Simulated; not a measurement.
# Au(111) / 3 × (3 Pd(111), 3 Au(111)) / Au(111): do interface resistances add?

Wanted: transmission through repeats of Au(111) / 3 × (3 Pd(111), 3 Au(111)) / Au(111).

Main program and level: unnamed code; plane-wave DFT, PBE, PAW files; ballistic transport by layer matching (Landauer), zero bias; PAW set soft_1.

## 1. Set-up

The cell holds 24 atoms: 15 Au and 9 Pd. Cell: a = 2.884 Å, b = 2.884 Å, c = 53.706 Å, α = 90.0°, β = 90.0°, γ = 120.0°. It derives from Au and Pd. Regions: lead, 9 atoms (9 Au); films, 15 atoms (9 Pd and 6 Au). The structure is stacked along c, and the current runs across the ab planes.

## 2. With 3 films

The film is laid into the lead at the lead's in-plane lattice, and the cell closes on the lead's own image. The mesh across the current, 30×30, is finer than the density's, because channels open and close sharply across the zone. Energies from -1 to 1 eV in steps of 0.036 eV cover the slope of the Fermi function at 300 K, so the program can form a conductance.

Input file input.yaml:

```yaml
crystal:
  lattice:
    - [2.8837582304, 0.0, 0.0]
    - [-1.4418791152, 2.4974078859, 0.0]
    - [0.0, 0.0, 53.7058983184]
  atoms:
    - { symbol: Au, position: [0.0, 0.0, 0.0219210441] }
    - { symbol: Au, position: [0.3333333333, 0.6666666667, 0.0657631324] }
    - { symbol: Au, position: [0.6666666667, 0.3333333333, 0.1096052207] }
    - { symbol: Au, position: [0.0, 0.0, 0.153447309] }
    - { symbol: Pd, position: [0.3333333333, 0.6666666667, 0.1943888351] }
    - { symbol: Pd, position: [0.6666666667, 0.3333333333, 0.2324297991] }
    - { symbol: Pd, position: [0.0, 0.0, 0.2704707631] }
    - { symbol: Au, position: [0.3333333333, 0.6666666667, 0.3114122892] }
    - { symbol: Au, position: [0.6666666667, 0.3333333333, 0.3552543775] }
    - { symbol: Au, position: [0.0, 0.0, 0.3990964658] }
    - { symbol: Pd, position: [0.3333333333, 0.6666666667, 0.4400379919] }
    - { symbol: Pd, position: [0.6666666667, 0.3333333333, 0.4780789559] }
    - { symbol: Pd, position: [0.0, 0.0, 0.5161199198] }
    - { symbol: Au, position: [0.3333333333, 0.6666666667, 0.557061446] }
    - { symbol: Au, position: [0.6666666667, 0.3333333333, 0.6009035342] }
    - { symbol: Au, position: [0.0, 0.0, 0.6447456225] }
    - { symbol: Pd, position: [0.3333333333, 0.6666666667, 0.6856871487] }
    - { symbol: Pd, position: [0.6666666667, 0.3333333333, 0.7237281126] }
    - { symbol: Pd, position: [0.0, 0.0, 0.7617690766] }
    - { symbol: Au, position: [0.3333333333, 0.6666666667, 0.8027106027] }
    - { symbol: Au, position: [0.6666666667, 0.3333333333, 0.846552691] }
    - { symbol: Au, position: [0.0, 0.0, 0.8903947793] }
    - { symbol: Au, position: [0.3333333333, 0.6666666667, 0.9342368676] }
    - { symbol: Au, position: [0.6666666667, 0.3333333333, 0.9780789559] }
kpoints:
  mp_grid: { grid: [15, 15, 1] }
hamiltonian:
  xc: pbe
  pseudopotentials: { kind: paw, paw: { folder: soft_1 } }
scf:
  occupations: { method: fermi_dirac, width: 0.1 }
output:
  transmission: { leads: [[0, 1]], kmesh: [30, 30], e_range: [-1.0, 1.0], de: 0.036 }
  write_potential: true
  write_density: true
  volumetric_format: npy
  elf: true
```

On the command line:

```bash
dft run input.yaml --threads 4 --pin off --max-ram 8192MiB --backend cpu --events-out ev --progress --plain --runs-dir out
```

Numbers of over 12 decimals in the logs are rounded to 6 here.

Log:

```text
Engine: dft, x86_64-unknown-linux-gnu
Pseudopotentials: kind: paw
Pseudopotential: Au, paw, valence charge 19, recommended cutoff 420 eV (normal), soft_1/Au.paw
Pseudopotential: Pd, paw, valence charge 18, recommended cutoff 420 eV (normal), soft_1/Pd.paw
Functional definition: PBE
  parameter kappa = 0.804
  parameter beta = 0.066725
  exchange = pbe_x(kappa = kappa, mu = beta*pi^2/3)
  correlation = pbe_c(beta = beta)
Crystal: 24 atoms, lattice volume = 386.786 Å³
Basis set: ecut = 420 eV, 7571 PW (Γ)
Bands: 269, of which v1, the nominal top of the filled ones, is band 224 counted from 1 (223 counted from 0)
Symmetry: 12 space group operations
Space group: P-3m1 (ITA 164), of the structure as read, at distance tolerance 7.3e-5 Å
k-points: 27 of 225
Non-local potential: Au, projectors of the file, l = 0: 3, l = 1: 2, l = 2: 2, l = 3: 1
Non-local potential: Pd, projectors of the file, l = 0: 2, l = 1: 2, l = 2: 2, l = 3: 1
PAW form: soft (Blöchl's): semilocal exchange-correlation on the pseudo side does not see the compensation charge
PAW one-centre angular grid: Au, 590 points (default); XC on 64 Gauss nodes
PAW one-centre angular grid: Pd, 590 points (default); XC on 64 Gauss nodes
Initial density: superposition of atomic densities (chi_scale 0.1, normalization cell, long waves of neutral atoms (reshape's long-wave potential 41.19 eV rms, cloud 2.75 Å wide))
Initial wavefunctions: pseudopotential atomic-orbital guess
Functional: x = pbe(κ = 0.804, μ = 0.219515), c = pbe(β = 0.066725)
SCF iter   1: F=—  HF=-260039.857284 eV  |F-HF|=—  |Δ(HF+E_count)|=         —  Δρ=1.07e-1  dr2=2.46e2  ethr=3.10e-3  ⟨swp⟩=4.3  Hψ=21714  notcnv=0  defer=323
preconditioner: auto → Kerker (q_TF=auto, 2.795 Å⁻¹)  [metal: Δε(μ)=0.003 eV  Ē_g=9.906 eV  σ=0.100 eV  W_gap=0.01  n_scr=172 (ndim 8)  ℏωp=30.2 eV  f_vac=0.000  D(μ)=15.30/eV (n_scr^D=134)]
SCF iter   2: F=—  HF=-260030.157990 eV  |F-HF|=—  |Δ(HF+E_count)|=    9.70e0  Δρ=5.85e-2  dr2=1.19e2  ethr=3.10e-3  ⟨swp⟩=2.0  Hψ=10997  notcnv=0  defer=783
SCF iter   3: F=—  HF=-260024.737906 eV  |F-HF|=—  |Δ(HF+E_count)|=    5.42e0  Δρ=1.50e-2  dr2=2.18e1  ethr=3.10e-3  ⟨swp⟩=2.5  Hψ=10577  notcnv=0  defer=783
SCF iter   4: F=—  HF=-260024.121049 eV  |F-HF|=—  |Δ(HF+E_count)|=   6.17e-1  Δρ=6.89e-3  dr2=8.13e0  ethr=3.10e-3  ⟨swp⟩=1.1  Hψ=8306  notcnv=0  defer=785
SCF iter   5: F=—  HF=-260023.925784 eV  |F-HF|=—  |Δ(HF+E_count)|=   1.95e-1  Δρ=3.92e-3  dr2=2.98e0  ethr=1.82e-3  ⟨swp⟩=1.4  Hψ=6558  notcnv=0  defer=784
SCF iter   6: F=—  HF=-260023.894565 eV  |F-HF|=—  |Δ(HF+E_count)|=   3.12e-2  Δρ=2.13e-3  dr2=1.66e0  ethr=6.67e-4  ⟨swp⟩=1.5  Hψ=8273  notcnv=0  defer=773
SCF iter   7: F=—  HF=-260023.884611 eV  |F-HF|=—  |Δ(HF+E_count)|=   9.95e-3  Δρ=1.46e-3  dr2=7.45e-1  ethr=3.71e-4  ⟨swp⟩=1.0  Hψ=6569  notcnv=0  defer=773
SCF iter   8: F=—  HF=-260023.877983 eV  |F-HF|=—  |Δ(HF+E_count)|=   6.63e-3  Δρ=4.70e-4  dr2=1.01e-1  ethr=1.67e-4  ⟨swp⟩=1.0  Hψ=6490  notcnv=0  defer=773
SCF iter   9: F=—  HF=-260023.877503 eV  |F-HF|=—  |Δ(HF+E_count)|=   4.80e-4  Δρ=1.84e-4  dr2=5.89e-3  ethr=2.26e-5  ⟨swp⟩=1.0  Hψ=6560  notcnv=0  defer=773
SCF iter  10: F=—  HF=-260023.877461 eV  |F-HF|=—  |Δ(HF+E_count)|=   4.19e-5  Δρ=6.65e-5  dr2=8.37e-4  ethr=1.32e-6  ⟨swp⟩=1.0  Hψ=6490  notcnv=0  defer=773
SCF iter  11: F=—  HF=-260023.877445 eV  |F-HF|=—  |Δ(HF+E_count)|=   1.54e-5  Δρ=2.89e-5  dr2=6.87e-5  ethr=1.87e-7  ⟨swp⟩=1.0  Hψ=6490  notcnv=0  defer=773
SCF iter  12: F=—  HF=-260023.877688 eV  |F-HF|=—  |Δ(HF+E_count)|=   2.42e-4  Δρ=1.77e-5  dr2=3.28e-5  ethr=1.54e-8  ⟨swp⟩=1.1  Hψ=6964  notcnv=0  defer=773
SCF iter  13: F=—  HF=-260023.877687 eV  |F-HF|=—  |Δ(HF+E_count)|=   5.25e-7  Δρ=6.52e-6  dr2=3.16e-6  ethr=7.35e-9  ⟨swp⟩=1.0  Hψ=6490  notcnv=0  defer=773
SCF iter  14: F=—  HF=-260023.877687 eV  |F-HF|=—  |Δ(HF+E_count)|=   1.09e-7  Δρ=3.28e-6  dr2=1.07e-6  ethr=7.06e-10  ⟨swp⟩=1.1  Hψ=6493  notcnv=0  defer=773
SCF iter  15: F=-260023.877687 eV  HF=-260023.877687 eV  |F-HF|=9.03e-8  |Δ(HF+E_count)|=   2.02e-8  Δρ=1.38e-6  dr2=9.31e-8  ethr=2.24e-11  ⟨swp⟩=9.4  Hψ=29432  notcnv=0
SCF 1 converged in 15 iterations: F = -260023.877687 eV  dr2 = 9.31e-8
  greatest PAW one-centre occupation: 1.000 electrons in one spin orbital (limit 2), on the Au atom at site 19 (counted from 0), in its partial waves of l = 0
transmission: 783 of 7826 steps passed
transmission: 1566 of 7826 steps passed
[...]
transmission: 7826 of 7826 steps passed
SCF converged after 15 iterations
Free energy (F): -260023.877687 eV
Harris-Foulkes:  -260023.877687 eV  (|F-HF|=9.03e-8)
Internal energy: -260023.291743 eV  (E = F + TS)
E sigma→0 (E₀):  -260023.584715 eV
Entropy (-TS):   -0.585944 eV (-24.414 meV/atom)
Fermi energy:    20.306873 eV
--- Per-component energies (eV) ---
  E_band       = -4327.535331
  E_kinetic    = 12721.660377
  E_local      = -44140.074723  (includes V_loc(G=0)·N_el)
  E_nonlocal   = 4807.720073
  E_hartree    = 18787.161007
  E_xc         = -4483.272013
  E_vxc        = -5508.626636  (∫ρ·V_xc dr)
  E_paw        = -180272.739061  (= ΣΔE_a)
  E_vpaw       = -9782.561777  (= ΣTr[D̂ρ^β])
  E_aug_tail   = 0.027627  (compensation charges beyond the density's cutoff)
  E_ewald      = -67443.775029
  E_smearing   = -0.585944  (= −TS)
  E_closure    = 0.000000  (closes the sum)
  Σ components = -260023.877687   (vs F -260023.877687, Δ=0.00e0)
--- Band table (eV; the first three rows and the last of 27) ---
  k-point 0: bands = [... 220 lower, 19.0848, 19.0860, 19.0860, 19.1431, 19.1722, 19.1722, 19.1923, 19.1923, ... 41 higher]
  k-point 1: bands = [... 220 lower, 19.0465, 19.0569, 19.1153, 19.1288, 19.2457, 19.2576, 19.2729, 19.3141, ... 41 higher]
  k-point 2: bands = [... 220 lower, 19.0314, 19.0512, 19.0518, 19.1644, 19.3489, 19.3515, 19.3592, 19.3696, ... 41 higher]
  k-point 26: bands = [... 220 lower, 23.1583, 23.1583, 23.2821, 23.2935, 23.4565, 23.4565, 23.4595, 23.4661, ... 41 higher]
--- Transmission ---
  basis      : 61 plane waves across, 86 finite elements along
  points     : 91, standing for a mesh of 30 x 30
  filling    : by the input's occupations and mesh, since the crystals that have channels conduct as metals do. If one of these is a semiconductor, that mesh has misplaced its level
  energies   : 56 from -1.000000 to 0.980000 eV about the Fermi level, 0.036000 eV apart; the leads are filled to 0.000000 eV, and channels, transmission and decay are at 0.008000 eV
  crystal 0  : Au1, at the sites [0, 1], period 2.3546 Å, over 21.19 Å; its Hamiltonian steps by up to 2.5 meV
    offset         : up to 0.0000 Å between an atom of the period and one for which it stands
    filled         : 29.1 meV over the level at which it is neutral
    channels       : 7.966667e-1 a spin
    conductance    : 8.5444e14 S/m² at 300 K; may be off by some 0.0 % by where its bands' edges are placed, 4.1 % from the k-mesh, 0.3 % from the distance to neutral
    slowest decay  : 0.0829 /Å at (0.0667, 0.0000)
  junction   : crystal 0 to crystal 0, -0.70 to 50.65 Å
    transmission   : 5.267156e-1 a spin
    conductance    : 5.7254e14 S/m² at 300 K (6.0197e14 on every other point, 5.7236e14 on every other energy)
    error estimate : 0.0 % from the energy spacing and 0.0 % from band edges of the leads and from resonances (wavevectors taken as independent; lower de), 4.3 % from the k-mesh, 1.8 % from the steps of its leads' Hamiltonians or their offsets (lay more layers), 1.5 % from the distance to neutral
    resistance     : 5.7625e-4 Ω µm² beyond half of each lead's own
```

The job ended after 5 min (4 threads of Intel Xeon Platinum 8259CL at 2.50GHz (Skylake/Cascade Lake), shared host; peak memory 3.1 GiB).

In the SCF lines HF is the Harris–Foulkes energy and dr2 the Hartree energy of the density residual, in eV; the loop may stop once dr2 is under the threshold and the program's other checks hold. Hψ counts applications of the Hamiltonian.

Numbers from this step:

| Quantity | Value |
| --- | --- |
| free energy | -260023.8777 eV |
| energy at zero smearing | -260023.5847 eV |
| Fermi energy | 20.31 eV |
| cell area | 7.202 Å² |
| step of the lead's potential | 2.5 meV |
| ballistic conductance of the lead | 8.54e14 S/m² |
| estimated errors of the lead's conductance | 0, 4.1, 0.3 % (band edges, k-mesh, distance from neutral) |
| lead conductance per cell | 0.7942 G₀ |
| conductance of the junction | 5.73e14 S/m² |
| junction conductance per cell | 0.5322 G₀ |
| estimated errors of the junction's conductance | 0, 0, 4.3, 1.8, 1.5 % (energy step, band edges, k-mesh, leads' steps, distance from neutral) |
| area resistance that the stack adds (contact term taken off, spin by spin) | 0.5763 fΩ m² |

Per spin. The transmission, zone mean by energy, zero at the Fermi level:

| energy (eV) | transmission, zone mean |
| --- | --- |
| -1.000 | 0.431 |
| -0.964 | 0.410 |
| -0.892 | 0.517 |
| -0.856 | 0.535 |
| -0.784 | 0.493 |
| -0.748 | 0.497 |
| -0.676 | 0.607 |
| -0.640 | 0.605 |
| -0.568 | 0.627 |
| -0.532 | 0.615 |
| -0.460 | 0.562 |
| -0.424 | 0.541 |
| -0.352 | 0.530 |
| -0.316 | 0.536 |
| -0.244 | 0.550 |
| -0.208 | 0.516 |
| -0.136 | 0.533 |
| -0.100 | 0.498 |
| -0.028 | 0.527 |
| 0.008 | 0.527 |
| 0.080 | 0.583 |
| 0.116 | 0.558 |
| 0.188 | 0.535 |
| 0.224 | 0.575 |
| 0.296 | 0.607 |
| 0.332 | 0.593 |
| 0.404 | 0.571 |
| 0.440 | 0.571 |
| 0.512 | 0.577 |
| 0.548 | 0.567 |
| 0.620 | 0.575 |
| 0.656 | 0.604 |
| 0.728 | 0.576 |
| 0.764 | 0.584 |
| 0.836 | 0.608 |
| 0.872 | 0.590 |
| 0.944 | 0.583 |
| 0.980 | 0.577 |

Per spin. Table of open channels, zone mean, lead by energy, zero at the Fermi level:

energy (eV), open channels, zone mean, lead and a bar from the least value:
```
   -1.000      0.657 
   -0.928      0.683 ####
   -0.856      0.697 #####
   -0.784      0.710 #######
   -0.712      0.723 #########
   -0.676      0.723 #########
   -0.604      0.723 #########
   -0.532      0.737 ###########
   -0.460      0.737 ###########
   -0.388      0.750 #############
   -0.316      0.790 ##################
   -0.244      0.783 #################
   -0.172      0.783 #################
   -0.100      0.783 #################
   -0.028      0.797 ###################
    0.008      0.797 ###################
    0.080      0.797 ###################
    0.152      0.797 ###################
    0.224      0.843 #########################
    0.296      0.843 #########################
    0.368      0.837 #########################
    0.440      0.837 #########################
    0.512      0.837 #########################
    0.584      0.837 #########################
    0.656      0.837 #########################
    0.692      0.837 #########################
    0.764      0.850 ##########################
    0.836      0.863 ############################
    0.908      0.877 ##############################
    0.980      0.873 ##############################
```

Transmission over k1 and k2. At 0.0080 eV from the Fermi level.

log10 of the mean of each cell; the least values stand at a floor. Values, 12 rows by 16 columns:
```
-0.3  0.0 -0.3 -0.6 -0.7 -0.6 -0.4 -0.1  0.0 -0.9 -4.9 -6.0 -6.0 -6.0 -6.0 -4.1
-1.1 -0.1  0.0  0.0  0.0  0.0  0.0  0.0  0.0 -0.3 -1.6 -5.9 -6.0 -6.0 -6.0 -6.0
-3.6 -0.3  0.0  0.0  0.0  0.0  0.0  0.0  0.0  0.0 -0.3 -1.3 -6.0 -6.0 -6.0 -6.0
-3.6 -0.4  0.0  0.0  0.0  0.0 -0.1 -0.1  0.0  0.0  0.0 -0.1 -0.9 -3.8 -6.0 -6.0
-1.1 -0.2  0.0  0.0  0.0 -0.2 -0.3 -0.6 -0.2 -0.2  0.0  0.0  0.0 -0.4 -0.9 -3.0
-0.1  0.0  0.0  0.0  0.0 -0.1 -0.3 -6.0 -1.5 -0.5 -0.1  0.0  0.0  0.0 -0.1 -0.2
-0.7 -0.3 -0.1  0.0  0.0  0.0 -0.2 -0.6 -0.9 -0.6 -0.5 -0.1  0.0  0.0  0.0 -0.2
-4.1 -4.4 -1.4 -0.5 -0.1  0.0  0.0 -0.1 -0.1 -0.5 -0.2  0.0  0.0  0.0  0.0 -1.0
-6.0 -6.0 -6.0 -5.0 -1.0 -0.2  0.0  0.0  0.0  0.0  0.0  0.0  0.0  0.0  0.0 -1.6
-5.4 -6.0 -6.0 -6.0 -5.4 -1.3 -0.2  0.0  0.0  0.0  0.0  0.0  0.0  0.0  0.0 -0.9
-2.9 -6.0 -6.0 -6.0 -6.0 -5.4 -1.3 -0.1  0.0  0.0 -0.1 -0.1 -0.1 -0.1  0.0 -0.2
-0.4 -1.8 -4.3 -5.7 -6.0 -5.1 -3.3 -0.5  0.0 -0.5 -1.4 -1.9 -1.7 -1.1 -0.5 -0.2
```
Columns: k1 (b1) from -0.5 to 0.467; rows upwards: k2 (b2) from -0.5 to 0.467.

Open channels over k1 and k2. At 0.0080 eV from the Fermi level.

Ten even steps from '0' (0.00) to '9' (1.00), each cell a mean:
```
999999999999999999900000000079
999999999999999999900000000004
999999999999999999970000000000
999999999999999999999300000000
999999999999999999999960000000
999999999999999999999998100000
999999999999999999999999930000
999999999999999999999999996000
999999999999977799999999999999
999999999999900059999999999999
999999999999900002999999999999
999999999999992000999999999999
999999999999999555999999999999
911199999999999999999999999999
900006999999999999999999999999
900000399999999999999999999999
900000018999999999999999999999
900000000599999999999999999999
900000000039999999999999999999
910000000000999999999999999999
994000000000999999999999999999
999777777777999999999999999999
```
Columns: k1 (b1) from -0.5 to 0.467; rows upwards: k2 (b2) from -0.5 to 0.467.

Electrostatic potential energy in the ca plane at fractional y = 0.000, with atoms of Au and Pd within 0.2 Å of it. With pseudopotentials it is smooth inside the atoms' cores, unlike the true potential.

Values in eV, 5 rows by 16 columns, each cell a mean:
```
-18  19  20  23  21  21  -8 -21  19  22  23  22   7 -26  11  21
 10  19   8  20  10  16  14   9  19  12  19  12  19   9  19   9
 20  17  -1  18   2  12  21  20  18   4  17   3  20  21  20   0
 -1  19  14  21  15  18   7  -2  19  17  21  16  16  -5  18  14
-22  19  21  23  22  21 -12 -24  18  23  23  23   4 -29   8  22
```
Columns run along c (16.0 Å, from fractional 0.02 to 0.32 of the cell; values clipped at the 3rd and 97th percentile), rows up along a (2.9 Å). Atoms in or near the plane, at fractional coordinates: Au at (0.15, 0.00), Pd at (0.27, 0.00).

ELF in the ca plane at fractional y = 0.000, with atoms of Au and Pd within 0.2 Å of it. It is the smooth field of the valence electrons, not physical close to the nuclei.

Values, 5 rows by 16 columns, each cell a mean:
```
0.53 0.22 0.21 0.15 0.20 0.21 0.44 0.55 0.24 0.18 0.17 0.19 0.30 0.36 0.27 0.21
0.31 0.23 0.34 0.21 0.32 0.26 0.27 0.32 0.21 0.28 0.20 0.29 0.21 0.30 0.21 0.33
0.21 0.24 0.40 0.23 0.37 0.30 0.20 0.22 0.23 0.36 0.22 0.37 0.20 0.19 0.22 0.40
0.39 0.22 0.28 0.19 0.27 0.23 0.33 0.40 0.21 0.23 0.19 0.23 0.24 0.38 0.23 0.28
0.58 0.23 0.19 0.13 0.18 0.20 0.48 0.61 0.26 0.18 0.16 0.19 0.31 0.30 0.29 0.20
```
Columns run along c (16.0 Å, from fractional 0.02 to 0.32 of the cell), rows up along a (2.9 Å). Atoms in or near the plane, at fractional coordinates: Au at (0.15, 0.00), Pd at (0.27, 0.00).

Valence density in the ca plane at fractional y = 0.000, with atoms of Au and Pd within 0.2 Å of it. It is the smooth field of the valence electrons, not physical close to the nuclei.

Values in e/Å³, 5 rows by 16 columns, each cell a mean:
```
 6  0  0  0  0  0  4  6  0  0  0  0  1  9  1  0
 1  0  1  0  1  0  1  1  0  1  0  1  0  1  0  1
 0  0  1  0  1  1  0  0  0  1  0  1  0  0  0  1
 2  0  1  0  1  0  1  2  0  0  0  0  1  2  0  1
 8  0  0  0  0  0  5  9  0  0  0  0  2 12  1  0
```
Columns run along c (16.0 Å, from fractional 0.02 to 0.32 of the cell), rows up along a (2.9 Å). Atoms in or near the plane, at fractional coordinates: Au at (0.15, 0.00), Pd at (0.27, 0.00).

The lead's potential steps by 2.5 meV from period to period, small in itself. The program estimates the junction's conductance to 4.3 % from the k-mesh, 1.5 % from the leads' distance from neutral and 1.8 % from their steps.

By hand: 1/G − 1/G_lead = 1/0.5725 − 1/0.8544 = 0.576 fΩ m² with G in 10¹⁵ S/m².

(Part 1 of 2 ends here.)

[Logs are printed without paths, hosts, clocks, repeated set-up lines and the standing remarks that a program may print on its own settings, such as how far it seeks lower states.]

[Hosts, paths, dates, database ids (printed as entryN), source tags and the programs' standing remarks are cut or masked in the printed files.]
